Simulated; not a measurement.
# Na on a SiC sheet in every 18 sites: bands and core levels, part 3 of 3

Wanted: the XPS lines and the band structure of Na on a SiC sheet in every 18 sites.

DFT, r2SCAN, plane-wave PAW, default files, scalar-relativistic (the session's first sound run).

So far, gap on the path (eV): step 2 (the plain sheet) 2.83.

In doubt: the core-hole state may not be the lowest (step 5), which bears on core levels.

## 5. Core holes

XPS shifts tell sites apart. Each chosen atom gets a core hole in a self-consistent pass of its own.

Contents of input.yaml:

```yaml
crystal:
  lattice:
    - [9.285, 0.0, 0.0]
    - [-4.6425, 8.0410458741, 0.0]
    - [0.0, 0.0, 16.1681957749]
  atoms:
    - { symbol: Na_h, position: [0.3241181732, -0.0169394974, 0.5862147092], spin: 0.3 }
    - { symbol: Si, position: [0.7777016877, 0.8900780941, 0.4275098911] }
    - { symbol: C_h, position: [0.5561565713, 0.4469687285, 0.4360404077] }
    - { symbol: C, position: [0.8887627814, 0.1122158189, 0.4298025279] }
    - { symbol: C, position: [0.8882708127, 0.7784394379, 0.427167598], spin: 0.3 }
    - { symbol: Si, position: [0.1109064066, 0.556481339, 0.4367613551] }
    - { symbol: C, position: [0.2222462118, 0.4458673521, 0.435391385] }
    - { symbol: C, position: [0.8889577607, 0.4458737774, 0.4353769721] }
    - { symbol: Si, position: [0.7772820363, 0.222998965, 0.4323854748] }
    - { symbol: Si_h, position: [0.4450183927, 0.5562653863, 0.4318445374] }
    - { symbol: Si, position: [0.7765921107, 0.5562739345, 0.4318564858] }
    - { symbol: C, position: [0.2231027014, 0.780910686, 0.4398944167], spin: 0.3 }
    - { symbol: Si_h, position: [0.1098211497, 0.8909080283, 0.4279458403], spin: 0.3 }
    - { symbol: Si, position: [0.4453928721, 0.2254371704, 0.4534160075] }
    - { symbol: Si_h, position: [0.1110259995, 0.2229929517, 0.4323917034] }
    - { symbol: C, position: [0.5555000967, 0.7784272214, 0.4272023258] }
    - { symbol: Si, position: [0.4464197489, 0.8909079433, 0.4280502156] }
    - { symbol: C, position: [0.5553118525, 0.1113934603, 0.436437529] }
    - { symbol: C_h, position: [0.2213943401, 0.1113863063, 0.4364335975], spin: 0.3 }
magnetization:
  spin_polarized: true
kpoints:
  mp_grid: { grid: [6, 6, 1] }
scf:
  occupations: { method: fermi_dirac, width: 0.03 }
  n_extra_bands: 15
hamiltonian:
  xc: r2scan
  pseudopotentials: { kind: paw }
output:
  forces: true
  write_potential: true
  volumetric_format: []
  core_levels:
    shells: { Si_h: "2p", C_h: "1s", Na_h: "1s" }
    counted_from: fermi_level
efield:
  axis: 3
  dipole_correction: true
```

Run with:

```bash
dft run input.yaml --threads 8 --pin off --max-ram 12288MiB --backend cpu --events-out ev --progress --plain --runs-dir out
```

The job ended after 55 min (8 threads of Arm Neoverse N1, shared host; peak memory 7.3 GiB; 7 h of CPU time).

Levels are total-energy differences with one electron taken from the core. The input sends the electron to the Fermi level, but the cell has a gap, so it lands in the lowest empty state and these are excitation energies. The hole's nearest image is 9.3 Å away.

```tsv
atom	region	shell	level (eV)	shift (eV)	potential at nucleus, shift (V)	j lines (eV)	doubts
Na1	outermost added atom	1s	1072.36	-	+0.00	-	seeded moment not kept, stability check not made
C3	4.5 Å from Na1	1s	283.43	-0.05	-0.19	-	seeded moment not kept, stability check not made
Si10	5.3 Å from Na1	2p	102.58	+0.00	-0.05	102.98 / 102.37	stability check not made
Si13	3.1 Å from Na1	2p	102.52	-0.05	-0.01	102.93 / 102.32	stability check not made
Si15	4.4 Å from Na1	2p	102.57	+0.00	+0.00	102.98 / 102.37	stability check not made
C19	3.1 Å from Na1	1s	283.49	+0.00	+0.00	-	seeded moment not kept, stability check not made
```

Levels of p, d and f shells are means over their two j lines, weighted by degeneracy; the splitting comes from the atom's own solve. Shifts count from the last listed atom of each element. A higher potential at the nucleus binds core electrons more tightly, so that column is a rough initial-state shift.

The C 1s lines of the listed atoms alone (other atoms of the cell aren't counted), as Gaussians 0.5 eV wide, no depth weighting. Table of intensity by C 1s level; read off at these points:

```tsv
C 1s level (eV)	intensity (%)
282.50	0.00420
282.60	0.0307
282.70	0.180
282.80	0.853
282.90	3.24
283.00	9.87
283.10	24.2
283.20	47.6
283.30	75.5
283.40	96.1
283.47	99.9
283.50	98.3
283.60	80.9
283.70	53.5
283.80	28.5
283.90	12.2
284.00	4.18
284.10	1.16
284.20	0.256
284.30	0.0456
284.40	0.00651
```

The Si 2p lines of the listed atoms alone (other atoms of the cell aren't counted), as Gaussians 0.5 eV wide, no depth weighting. Intensity against Si 2p level; read off at these points:

Si 2p level (eV), intensity (%) and a bar:
```
   101.40          0 
   101.60          0 
   101.80          4 #
   102.00         25 ########
   102.20         77 #######################
   102.35        100 ##############################
   102.40         98 #############################
   102.60         62 ###################
   102.80         48 ##############
   103.00         50 ###############
   103.20         27 ########
   103.40          6 ##
   103.60          1 
   103.80          0 
   104.00          0
```

The cell carries a net spin moment of 1.00 μB and an absolute one of 1.12 μB.

## 6. With RPBE

This step: DFT, RPBE, plane-wave PAW, default files, scalar-relativistic.

The run is repeated with RPBE on the same cell, to see how much the levels hang on the functional.

Contents of input.yaml:

```yaml
crystal:
  lattice:
    - [9.285, 0.0, 0.0]
    - [-4.6425, 8.0410458741, 0.0]
    - [0.0, 0.0, 16.1681957749]
  atoms:
    - { symbol: Na, position: [0.3241181732, -0.0169394974, 0.5862147092], spin: 0.3 }
    - { symbol: Si, position: [0.7777016877, 0.8900780941, 0.4275098911] }
    - { symbol: C, position: [0.5561565713, 0.4469687285, 0.4360404077] }
    - { symbol: C, position: [0.8887627814, 0.1122158189, 0.4298025279] }
    - { symbol: C, position: [0.8882708127, 0.7784394379, 0.427167598], spin: 0.3 }
    - { symbol: Si, position: [0.1109064066, 0.556481339, 0.4367613551] }
    - { symbol: C, position: [0.2222462118, 0.4458673521, 0.435391385] }
    - { symbol: C, position: [0.8889577607, 0.4458737774, 0.4353769721] }
    - { symbol: Si, position: [0.7772820363, 0.222998965, 0.4323854748] }
    - { symbol: Si, position: [0.4450183927, 0.5562653863, 0.4318445374] }
    - { symbol: Si, position: [0.7765921107, 0.5562739345, 0.4318564858] }
    - { symbol: C, position: [0.2231027014, 0.780910686, 0.4398944167], spin: 0.3 }
    - { symbol: Si, position: [0.1098211497, 0.8909080283, 0.4279458403], spin: 0.3 }
    - { symbol: Si, position: [0.4453928721, 0.2254371704, 0.4534160075] }
    - { symbol: Si, position: [0.1110259995, 0.2229929517, 0.4323917034] }
    - { symbol: C, position: [0.5555000967, 0.7784272214, 0.4272023258] }
    - { symbol: Si, position: [0.4464197489, 0.8909079433, 0.4280502156] }
    - { symbol: C, position: [0.5553118525, 0.1113934603, 0.436437529] }
    - { symbol: C, position: [0.2213943401, 0.1113863063, 0.4364335975], spin: 0.3 }
magnetization:
  spin_polarized: true
kpoints:
  mp_grid: { grid: [6, 6, 1] }
scf:
  occupations: { method: fermi_dirac, width: 0.03 }
  n_extra_bands: 25
hamiltonian:
  xc: rpbe
  pseudopotentials: { kind: paw }
output:
  forces: true
  write_potential: true
  volumetric_format: []
  eigenstates:
    kpoints:
      - [0.0, 0.0, 0.0]
      - [-0.0625, -0.0625, 0.0]
      - [-0.125, -0.125, 0.0]
      - [-0.1875, -0.1875, 0.0]
      - [-0.25, -0.25, 0.0]
      - [-0.3125, -0.3125, 0.0]
      # [... 29 more points ...]
      - [0.125, -0.25, 0.0]
      - [0.0625, -0.125, 0.0]
    e_range: [-10.0, 5.0]
    unfold: { supercell_matrix: [[3, 0, 0], [0, 3, 0], [0, 0, 1]] }
efield:
  axis: 3
  dipole_correction: true
```

Run time: 9.1 min. Hardware: 8 threads; peak memory 5.9 GiB.

This step gave:

```yaml
free_energy: -9503.6540 eV
energy_at_zero_smearing: -9503.6539 eV
fermi_energy: -0.3073 eV
gap_by_band_count: 0.3967 eV
magnetization: 0.9996 μB
absolute_magnetization: 1.054 μB
work_function_upper_face: 2.224 eV
work_function_lower_face: 3.109 eV
```

A(k,E), total, spin up over k along the path and E. Zero: Fermi level.

Ten even steps from '0' (0.00 eV⁻¹) to '9' (2.22 eV⁻¹), each cell a mean:
```
000333456575556754432000000100
000134663224643239941100005000
000025556533333565662000141000
000133323566665654478644510000
000320023345554333213311000000
024200000110001110000243222210
320000000112221100000012231123
000000000112222110000001000010
000000000000000000000000000000
410000000000000000000000000014
145000000000000000000003354431
000430000015972000000343310000
000033003577357563015200000000
000003563340002514994110000000
000001658400000275212454410000
000025125445664444000000141000
000340030000000002300000005000
015300400000000000410000000620
551014000000000000040000000035
000140000000000000004000000000
135300000000000000001200000011
430000000000000000000353565455
```
Columns: k along the path (Å⁻¹) from 0 to 3.20; rows upwards: E (eV) from -9.7 to 4.44.

Peaks of A(k,E) at the labelled points: for each region the eleven nearest the zero at most, each over 6 % of that point's highest, less those above the energy where the solved bands run out; weight and spread sum the levels within three half widths or 0.3 eV, so near peaks share levels. Peaks of the spectral function:

```tsv
point	weight on	E (eV)	A (1/eV)	weight near the peak	rms spread of levels (eV)
K	total	-9.14	9.821	1.953	0.032
K	total	-7.5	10.81	1.946	0.018
K	total	-1.92	10.68	1.896	0.019
K	total	-0.38	1.004	0.151	0
K	total	0.18	0.884	0.305	0.125
K	total	0.52	4.236	1.481	0.087
K	total	0.6	4.361	1.481	0.087
K	total	1.48	0.743	0.143	0.052
Γ	total	-0.38	2.469	0.379	0
Γ	total	0.16	3.72	0.968	0.127
Γ	total	0.42	2.684	1.189	0.202
Γ	total	0.7	1.573	0.612	0.132
Γ	total	1.4	3.561	1.398	0.104
Γ	total	1.48	3.848	1.398	0.104
Γ	total	1.64	4.025	1.549	0.133
Γ	total	1.82	1.672	1.182	0.179
Γ	total	1.96	2.356	1.011	0.16
Γ	total	2.1	1.799	1.038	0.161
Γ	total	2.26	2.927	1.128	0.126
M	total	-4.74	11.46	1.892	0.025
M	total	-4.32	0.761	0.111	0.028
M	total	-2.88	1.718	1.268	0.107
M	total	-2.58	7.052	1.851	0.092
M	total	-0.24	1.2	0.184	0
M	total	0.34	2.221	0.89	0.107
M	total	0.56	4.393	1.702	0.135
M	total	0.7	5.296	1.4	0.071
M	total	2	9.082	1.847	0.071
```

From the Fermi level. The planar mean, electrostatic potential by z:

```tsv
z (Å)	planar mean, electrostatic potential (eV)
0.0	2.61
0.5	2.88
1.0	3.11
1.5	3.11
2.0	3.11
2.5	3.11
3.0	3.11
3.5	3.11
4.0	3.09
4.5	3.05
5.0	2.89
5.5	2.24
6.0	-0.504
6.5	-10.9
7.0	-22.1
7.5	-11.5
8.0	-0.904
8.5	1.74
9.0	1.69
9.5	0.970
10.0	1.57
10.5	1.94
11.0	2.08
11.5	2.15
12.0	2.19
12.5	2.21
13.0	2.22
13.5	2.22
14.0	2.22
14.5	2.22
15.0	2.22
15.5	2.24
16.0	2.52
```

Levels are drawn here with a half width of 0.05 eV, so heights of A(k,E) don't compare between steps with other widths.

The two runs compared:

```tsv
quantity	this run	base run	difference
work function, upper face (eV)	2.2241	2.0615	0.163
work function, lower face (eV)	3.1093	3.1194	-0.0101
```

One result that differs is the work function, upper face, 2.22 eV against 2.06 eV.

The cell carries a net spin moment of 1.00 μB and an absolute one of 1.05 μB.

## 7. Results

```yaml
work_function: 2.06 eV (other face 3.12 eV)
c_core_shifts_among_the_listed_atoms_from_the_last_listed_one: -0.05 to +0.00 eV
si_core_shifts_among_the_listed_atoms_from_the_last_listed_one: -0.05 to +0.00 eV
```

What this shows: The Fermi level of Na on a SiC sheet in every 18 sites lies 2.06 eV (other face 3.12 eV) below the vacuum. Core shifts: C -0.05 to +0.00 eV; Si -0.05 to +0.00 eV. At 21.2 eV the valence spectrum has its highest listed peaks within 10.8 eV at 3.0 eV (C 2p), 5.0 eV (C 2p) and 9.6 eV (C 2p). At 1486.7 eV the valence spectrum has its highest listed peaks within 13 eV at 5.2 eV (Si 3p), 5.8 eV (mixed, Si 3p leading), 7.3 eV (Si 3s) and 9.6 eV (Si 3s), and the deeper C 2s line at 13.8 eV is higher still. The shell named is the one with most of the intensity, cross sections included, not always the one with most states there. In the main run, from 1486.7 eV towards hard X-rays the Si 3s share grows by 24 points, as its cross section falls more slowly with photon energy than those of the shells it gains on. With RPBE, the gap goes from 0.79 to 0.40 eV. The state is magnetic, reached from one typed start; no other magnetic start was tried. Where the gap is narrow, the read-outs count from the Fermi level, which lies inside the gap. The program warns of density or levels in the vacuum in some of these runs, so vacuum levels and energy differences can be a little off.

[Logs are printed without paths, hosts, clocks, repeated set-up lines and the standing remarks that a program may print on its own settings, such as how far it seeks lower states.]

[Hosts, paths, dates, database ids (printed as entryN), source tags and the programs' standing remarks are cut or masked in the printed files.]

[Maps of the electrostatic potential energy from the program leave out the sawtooth potential of an applied field or a dipole correction, so their vacuum need not be flat; work functions include it.]
